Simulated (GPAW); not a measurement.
Computed results, one entry a study.

### Conductance along a series: an Al chain with one atom pushed aside at constant bond length

The cell holds 13 atoms: 13 Al. Cell: a = 9.000 Å, b = 9.000 Å, c = 31.162 Å, α = 90.0°, β = 90.0°, γ = 90.0°. Regions: left lead, 6 atoms (6 Al); channel, 1 atom (1 Al); right lead, 6 atoms (6 Al). Vacuum lies along a and b. The structure is stacked along c, and the current runs across the ab planes.

- method: GPAW LCAO, PAW setups; Landauer transmission from Green's functions with principal layers (ASE), zero bias
- program: GPAW 26.7.0
- settings of one run: offset 0.3 Å, szp(dzp) basis, PBE, grid spacing 0.2 Å, smearing width 0.1 eV, energies (-2, 2, 0.05) eV, broadening 0.0001 eV, 12 k-points along the leads, period 9.6 Å, temperature 500 K, bias (0.1, 0.2, 0.5, 1, 1.5, 2) V
- cost: 5 runs, 4.8 min in all on 1 thread of Intel Xeon Platinum 8375C at 2.90GHz (Ice Lake), shared host (the runs of this entry)
- notes: The geometry was built from estimated bond lengths and not relaxed, so the numbers describe this model structure. The run had no spin polarisation, so a magnetic state, which chains and small molecules with open shells often have, wasn’t tested. The currents use the zero-bias T(E) throughout, which holds only while the bias is small against the distance to the nearest feature.
- conductance, first and last member: 1.99 and 1.53 G₀
- largest and smallest: 1.99 and 1.53 G₀

As the sideways shift goes from 0.3 to 1.2 Å, the conductance goes from 1.99 to 1.53 G₀. The conductance falls at every step of the series.

[Hosts, paths, dates, database ids (printed as entryN), source tags and the programs' standing remarks are cut or masked in the printed files.]
